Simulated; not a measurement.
## A defect in a wire: Ni wire along [111], 6 atoms a period, divacancy of Ni and Ni

Wanted: the relaxed defect and the transmission past it, beside the channels of the perfect wire.

Program: an electronic-structure code. Level of theory: DFT PBE, plane waves, PAW; relaxation of a wire's period, in the first sound run; inputs show where later runs differ. Results are calculated unless marked as measured.

Most raw output is cut from this account.

## Step 1: Set-up

The cell holds 6 atoms: 6 Ni. Its edges and angles: a = 9.289 Å, b = 9.674 Å, c = 6.097 Å, α = 90.0°, β = 90.0°, γ = 90.0°. Vacuum lies along a and b. The structure's axis is c.

## Step 2: The relaxed wire

Band widths follow the bond lengths, so the wire is relaxed first. The atoms and the third cell vector are free; the box across stays fixed as vacuum. Moments are seeded so that a magnetic state can form if it lies lower. A Fermi-Dirac smearing is set since the result may be a metal. The pressure printed is a third of the stress's trace over the whole box, vacuum included; only the stress along the axis is relaxed.

File input.yaml:

```yaml
crystal:
  lattice:
    - [9.289, 0.0, 0.0]
    - [0.0, 9.674, 0.0]
    - [0.0, 0.0, 6.0968188426]
  atoms:
    - { symbol: Ni, position: [0.36602433, 0.500003513, 0.0], spin: 0.8 }
    - { symbol: Ni, position: [0.500000854, 0.425730514, 0.333333333], spin: 0.8 }
    - { symbol: Ni, position: [0.633977379, 0.648549511, 0.333333333], spin: 0.8 }
    - { symbol: Ni, position: [0.500000854, 0.574276512, 0.666666667], spin: 0.8 }
    - { symbol: Ni, position: [0.633977379, 0.351457515, 0.666666667], spin: 0.8 }
    - { symbol: Ni, position: [0.633977379, 0.500003513, 0.0], spin: 0.8 }
magnetization:
  spin_polarized: true
kpoints:
  mp_grid: { grid: [1, 1, 14] }
scf:
  occupations: { method: fermi_dirac, width: 0.05 }
hamiltonian:
  xc: pbe
relax:
  cell: { fix: [a, b, alpha, beta, gamma] }
  max_steps: 60
```

The run is started by

```console
dft run input.yaml --threads 4 --pin off --max-ram 16384MiB --backend cpu --events-out ev --progress --plain --runs-dir out
```

Run time: 4.8 min. Hardware: 4 threads of Arm Neoverse V2, shared host; peak memory 1.4 GiB; 19 min of CPU time.

Relaxation path:

```csv
step,energy less that of the first step (eV),largest force component (eV/Å),pressure (GPa),volume (Å³)
1,0.0000,1.6357,-2.22,547.87
2,-0.8609,0.8924,-1.27,531.46
3,-0.9804,1.0692,1.13,504.74
4,-1.1241,0.2107,-0.08,503.03
5,-1.2003,0.3562,0.08,513.44
6,-1.4102,0.5184,-0.30,501.53
7,-1.6781,0.7003,-0.52,496.94
8,-1.9873,0.7631,-0.64,486.21
9,-2.1732,0.3414,-0.02,474.89
10,-2.2092,0.1042,-0.01,469.99
11,-2.2109,0.0127,0.03,469.68
12,-2.2111,0.0108,0.02,468.20
13,-2.2111,0.0020,0.02,468.54
14*,-2.2037,0.0017,0.03,468.54
```

Relaxation steps marked * repeat the geometry before them on a plane-wave basis chosen anew for their cell, so energy and pressure can jump there.

Forces are held to the 2 operations that the run works with; a distortion that breaks them can't arise in this run.

```csv
cell as run,before,after,change
c (Å),6.097,5.214,-14.5 %
```

The atoms that moved most (Å, along periodic axes as changes of fractional coordinates times the final cell, across vacuum about the mean position):

```csv
atom,dx,dy,dz,length
Ni5,-0.830,-0.106,0.487,0.968
Ni3,-0.830,0.106,-0.487,0.968
Ni1,0.483,0.000,0.000,0.483
Ni2,0.415,-0.084,0.063,0.428
Ni4,0.415,0.084,-0.063,0.428
Ni6,0.347,0.000,0.000,0.347
```

Numbers from this step:

| Quantity | Value |
| --- | --- |
| energy at zero smearing | -35027.6541 eV |
| total moment | 5.019 μB |
| absolute moment | 5.497 μB |
| cell length along the wire | 5.214 Å |

Site moment by atom:

```csv
atom,site moment (μB)
Ni1,0.816
Ni2,0.813
Ni3,0.831
Ni4,0.813
Ni5,0.831
Ni6,0.816
```

The cell's length comes to 5.214 Å with an absolute moment of 5.50 μB a cell. That is -14 % against the start, more than a small adjustment. 2 contacts a cell pass between under 1.1 and over 1.27 times the sum of covalent radii, so the wire has rearranged from the shape that names it.

## Step 3: The perfect wire

This step: DFT PBE, plane waves, PAW; channels and complex bands of a perfect wire.

At the relaxed period the Bloch states of the perfect wire are found at each energy: those that move forward count the open channels, and those that decay describe how a disturbance dies away inside the wire itself. An energy step of 0.035 eV is under the 0.039 eV that the program asks for its thermal average at 300 K.

File input.yaml:

```yaml
crystal:
  lattice:
    - [9.289, 0.0, 0.0]
    - [0.0, 9.674, 0.0]
    - [0.0, 0.0, 5.2139884564]
  atoms:
    - { symbol: Ni, position: [0.417995129, 0.500003513, 0.0], spin: 0.82 }
    - { symbol: Ni, position: [0.544657257, 0.417091502, 0.345381417], spin: 0.81 }
    - { symbol: Ni, position: [0.544660641, 0.659522877, 0.239985302], spin: 0.83 }
    - { symbol: Ni, position: [0.544657257, 0.582915524, 0.654618583], spin: 0.81 }
    - { symbol: Ni, position: [0.544660641, 0.340484149, 0.760014698], spin: 0.83 }
    - { symbol: Ni, position: [0.671327249, 0.500003513, 0.0], spin: 0.82 }
magnetization:
  spin_polarized: true
kpoints:
  mp_grid: { grid: [1, 1, 16] }
scf:
  occupations: { method: fermi_dirac, width: 0.05 }
hamiltonian:
  xc: pbe
output:
  transmission:
    e_range: [-1.26, 1.26]
    de: 0.035
    kmesh: [1, 1]
    reduced_basis: true
    leads: [[0, 0]]
basis:
  ecutwfc: "350 eV"
```

Wall time 3.1 min (4 threads); peak memory 1.3 GiB.

This step gave:

```yaml
energy_at_zero_smearing: -35027.5655 eV
total_moment: 4.971 μB
absolute_moment: 5.478 μB
channels_at_the_energy_nearest_the_fermi_level_spin_up: 3
channels_at_the_energy_nearest_the_fermi_level_spin_down: 2
conductance_of_the_lead_as_this_run_defines_it: 2.367 G₀
band_gap_on_the_path_through_both_edges: 0 eV
```

The open channels of the lead by energy, zero at the Fermi level:

```csv
energy (eV),spin up,spin down
-1.26,2,3
-1.19,1,4
-1.08,3,2
-1.01,3,1
-0.91,3,2
-0.84,4,1
-0.73,1,5
-0.67,3,0
-0.56,3,2
-0.49,3,3
-0.39,0,2
-0.32,0,4
-0.21,0,1
-0.14,2,1
-0.04,3,2
0.00,3,2
0.04,3,2
0.14,3,2
0.21,3,3
0.32,3,2
0.39,3,1
0.49,2,2
0.56,2,4
0.67,3,3
0.73,3,3
0.84,3,3
0.91,3,2
1.01,3,2
1.08,2,2
1.19,2,3
1.26,2,3
```

Spin up; the slowest values at each energy, most degenerate partners merged, listed up to 1.5 1/Å. Table of Im kz of the slowest decaying states by energy, zero at the Fermi level:

```csv
energy (eV),decay 1 (Å⁻¹),decay 2 (Å⁻¹),decay 3 (Å⁻¹),decay 4 (Å⁻¹)
-1.190,0.0385,0.112,0.114,0.181
-1.085,0.0807,0.139,0.301,0.374
-1.015,0.0729,0.114,0.163,0.278
-0.910,0.0897,0.147,0.169,0.256
-0.805,0.0444,0.162,0.192,0.521
-0.700,0.0255,0.0614,0.0927,0.251
-0.595,0.319,0.321,0.337,0.484
-0.490,0.286,0.387,0.443,0.628
-0.385,0.0590,0.211,0.443,0.529
-0.315,0.0630,0.228,0.475,0.576
-0.210,0.0444,0.166,0.299,0.518
-0.105,0.0582,0.353,0.558,0.697
0.000,0.393,0.594,0.750,0.771
0.105,0.425,0.629,0.791,0.801
0.210,0.450,0.664,0.783,0.817
0.315,0.471,0.699,0.724,0.862
0.385,0.482,0.684,0.722,0.901
0.490,0.00837,0.496,0.629,0.755
0.595,0.0213,0.507,0.580,0.784
0.700,0.514,0.536,0.790,0.811
0.805,0.495,0.519,0.770,0.835
0.910,0.455,0.521,0.749,0.856
1.015,0.416,0.521,0.728,0.875
1.085,0.0185,0.388,0.52,0.713
1.190,0.0641,0.345,0.517,0.689
```

Spin down; the slowest values at each energy, most degenerate partners merged, listed up to 1.5 1/Å. The Im kz of the slowest decaying states by energy, zero at the Fermi level:

```csv
energy (eV),decay 1 (Å⁻¹),decay 2 (Å⁻¹),decay 3 (Å⁻¹),decay 4 (Å⁻¹)
-1.190,0.279,0.308,0.407,0.432
-1.085,0.151,0.215,0.331,0.430
-1.015,0.104,0.135,0.161,0.377
-0.910,0.0835,0.113,0.193,0.398
-0.805,0.0408,0.0738,0.176,0.246
-0.700,0.0377,0.113,0.293,0.300
-0.595,0.0730,0.229,0.375,0.507
-0.490,0.121,0.124,0.222,0.313
-0.385,0.0218,0.0599,0.157,0.258
-0.315,0.0539,0.117,0.316,0.324
-0.210,0.154,0.207,0.219,0.258
-0.105,0.0691,0.101,0.160,0.197
0.000,0.160,0.261,0.277,0.533
0.105,0.0565,0.0916,0.259,0.285
0.210,0.0662,0.255,0.379,0.405
0.315,0.0687,0.192,0.470,0.501
0.385,0.0208,0.0225,0.171,0.468
0.490,0.0141,0.384,0.457,0.602
0.595,0.0361,0.483,0.637,0.698
0.700,0.194,0.534,0.662,0.742
0.805,0.260,0.579,0.684,0.736
0.910,0.0235,0.305,0.621,0.707
1.015,0.0284,0.338,0.598,0.661
1.085,0.0108,0.355,0.552,0.685
1.190,0.375,0.496,0.718,0.720
```

By hand: the program gives 2.0406 × 10^14 S/m² over the cell's cross-section of 89.86 Å² = 8.986 × 10^-19 m², so one cell conducts 1.834 × 10^-4 S. Divided by G0 = 2e²/h = 7.748 × 10^-5 S this is 2.37 G0, a resistance of 5.45 kΩ.

At the computed energy nearest the Fermi level there are 3 spin-up and 2 spin-down channels, and the thermal average gives 2.37 G₀.

## Step 4: Relaxing the junction

This step: DFT PBE, plane waves, PAW; relaxation of a junction in a wire, ends held.

System of this step: Ni wire along [111], 6 atoms a period, divacancy of Ni and Ni. The cell holds 22 atoms: 22 Ni. Cell: a = 9.289 Å, b = 9.674 Å, c = 20.856 Å, α = 90.0°, β = 90.0°, γ = 90.0°. Regions: held atoms, 12 atoms (12 Ni); free atoms, 10 atoms (10 Ni). Vacuum lies along a and b. The structure's axis is c.

10 atoms at the defect are free to relax, while 12 stay where the perfect wire has them, so that the ends still repeat as a lead. The cutoff is set under the files' recommended one to save time.

File input.yaml:

```yaml
crystal:
  lattice:
    - [9.289, 0.0, 0.0]
    - [0.0, 9.674, 0.0]
    - [0.0, 0.0, 20.8559538255]
  atoms:
    - { symbol: Ni, position: [0.417995129, 0.500003513, 0.0], spin: 0.82 }
    - { symbol: Ni, position: [0.544657257, 0.417091502, 0.086345354], spin: 0.81 }
    - { symbol: Ni, position: [0.544660641, 0.659522877, 0.059996326], spin: 0.83 }
    - { symbol: Ni, position: [0.544657257, 0.582915524, 0.163654646], spin: 0.81 }
    - { symbol: Ni, position: [0.544660641, 0.340484149, 0.190003674], spin: 0.83 }
    - { symbol: Ni, position: [0.671327249, 0.500003513, 0.0], spin: 0.82 }
    - { symbol: Ni, position: [0.544660641, 0.659522877, 0.309996326], spin: 0.83 }
    - { symbol: Ni, position: [0.544657257, 0.582915524, 0.413654646], spin: 0.81 }
    - { symbol: Ni, position: [0.544660641, 0.340484149, 0.440003674], spin: 0.83 }
    - { symbol: Ni, position: [0.671327249, 0.500003513, 0.25], spin: 0.82 }
    - { symbol: Ni, position: [0.417995129, 0.500003513, 0.5], spin: 0.82 }
    - { symbol: Ni, position: [0.544657257, 0.417091502, 0.586345354], spin: 0.81 }
    - { symbol: Ni, position: [0.544660641, 0.659522877, 0.559996326], spin: 0.83 }
    - { symbol: Ni, position: [0.544657257, 0.582915524, 0.663654646], spin: 0.81 }
    - { symbol: Ni, position: [0.544660641, 0.340484149, 0.690003674], spin: 0.83 }
    - { symbol: Ni, position: [0.671327249, 0.500003513, 0.5], spin: 0.82 }
    - { symbol: Ni, position: [0.417995129, 0.500003513, 0.75], spin: 0.82 }
    - { symbol: Ni, position: [0.544657257, 0.417091502, 0.836345354], spin: 0.81 }
    - { symbol: Ni, position: [0.544660641, 0.659522877, 0.809996326], spin: 0.83 }
    - { symbol: Ni, position: [0.544657257, 0.582915524, 0.913654646], spin: 0.81 }
    - { symbol: Ni, position: [0.544660641, 0.340484149, 0.940003674], spin: 0.83 }
    - { symbol: Ni, position: [0.671327249, 0.500003513, 0.75], spin: 0.82 }
magnetization:
  spin_polarized: true
kpoints:
  mp_grid: { grid: [1, 1, 2] }
scf:
  occupations: { method: fermi_dirac, width: 0.1 }
hamiltonian:
  xc: pbe
relax:
  constraints: [{ sites: [0, 1, 2, 3, 4, 5, 16, 17, 18, 19, 20, 21] }]
  f_tol: 0.06
  max_steps: 35
basis:
  ecutwfc: "350 eV"
```

Elapsed: 11 min, on 4 threads; peak memory 5 GiB.

The steps of the relaxation:

```csv
step,energy less that of the first step (eV),largest force component (eV/Å)
1,0.0000,0.6538
2,-0.1100,0.4763
3,-0.2418,0.2632
4,-0.3652,0.3388
5,-0.5312,0.4267
6,-0.7238,0.3386
7,-0.9176,0.2685
8,-1.0200,0.1787
9,-1.0635,0.0654
10,-1.0802,0.1296
11,-1.0965,0.0761
12,-1.1183,0.2123
13,-1.1563,0.2264
14,-1.2022,0.2547
15,-1.2373,0.4745
16,-1.2684,0.0387
17,-1.2684,0.0380
18,-1.2709,0.0408
```

The atoms that moved most (Å):

```csv
atom,dx,dy,dz,length
Ni7,-1.103,-1.616,-1.020,2.206
Ni8,0.005,-0.794,-1.026,1.297
Ni16,-0.071,0.600,-0.664,0.898
Ni11,0.041,0.504,-0.663,0.834
Ni12,0.024,0.304,-0.495,0.581
Ni15,0.006,0.261,-0.396,0.475
Ni9,0.068,0.126,0.327,0.357
Ni13,-0.062,0.215,-0.188,0.292
```

The relaxed structure:

```cif
data_structure
_symmetry_space_group_name_H-M 'P 1'
_symmetry_Int_Tables_number 1
_cell_length_a 9.2890
_cell_length_b 9.6740
_cell_length_c 20.8560
_cell_angle_alpha 90.000
_cell_angle_beta 90.000
_cell_angle_gamma 90.000
_cell_volume 1874.15
loop_
_atom_site_label
_atom_site_type_symbol
_atom_site_fract_x
_atom_site_fract_y
_atom_site_fract_z
_atom_site_occupancy
Ni1 Ni 0.41800 0.50000 0.00000 1
Ni2 Ni 0.54466 0.41709 0.08635 1
Ni3 Ni 0.54466 0.65952 0.06000 1
Ni4 Ni 0.54466 0.58292 0.16365 1
Ni5 Ni 0.54466 0.34048 0.19000 1
Ni6 Ni 0.67133 0.50000 0.00000 1
Ni7 Ni 0.42595 0.49247 0.26109 1
Ni8 Ni 0.54524 0.50087 0.36448 1
Ni9 Ni 0.55193 0.35352 0.45568 1
Ni10 Ni 0.66343 0.49531 0.26050 1
Ni11 Ni 0.42238 0.55214 0.46820 1
Ni12 Ni 0.54726 0.44854 0.56263 1
Ni13 Ni 0.53795 0.68178 0.55099 1
Ni14 Ni 0.54412 0.59858 0.65822 1
Ni15 Ni 0.54526 0.36751 0.67101 1
Ni16 Ni 0.66363 0.56206 0.46818 1
Ni17 Ni 0.41800 0.50000 0.75000 1
Ni18 Ni 0.54466 0.41709 0.83635 1
Ni19 Ni 0.54466 0.65952 0.81000 1
Ni20 Ni 0.54466 0.58292 0.91365 1
Ni21 Ni 0.54466 0.34048 0.94000 1
Ni22 Ni 0.67133 0.50000 0.75000 1
```

Numbers from this step:

```yaml
energy_at_zero_smearing: -128433.1161 eV
total_moment: 18.34 μB
absolute_moment: 20.40 μB
```

Site moment by atom:

```csv
atom,site moment (μB)
Ni1,0.795
Ni2,0.812
Ni3,0.833
Ni4,0.846
Ni5,0.866
Ni6,0.795
Ni7,0.801
Ni8,0.789
Ni9,0.887
Ni10,0.802
Ni11,0.841
Ni12,0.840
Ni13,0.877
Ni14,0.820
Ni15,0.830
Ni16,0.842
Ni17,0.793
Ni18,0.816
Ni19,0.824
Ni20,0.810
Ni21,0.827
Ni22,0.792
```

The largest force component on a free atom ends at 0.041 eV/Å, under the limit of 0.06.  6 atoms of the wire itself, hydrogen apart, moved by over 0.45 Å, up to 2.21 Å.

(Continued in part 2 of 2.)

[Logs are printed without paths, hosts, clocks, repeated set-up lines and the standing remarks that a program may print on its own settings, such as how far it seeks lower states.]

[Hosts, paths, dates, database ids (printed as entryN), source tags and the programs' standing remarks are cut or masked in the printed files.]
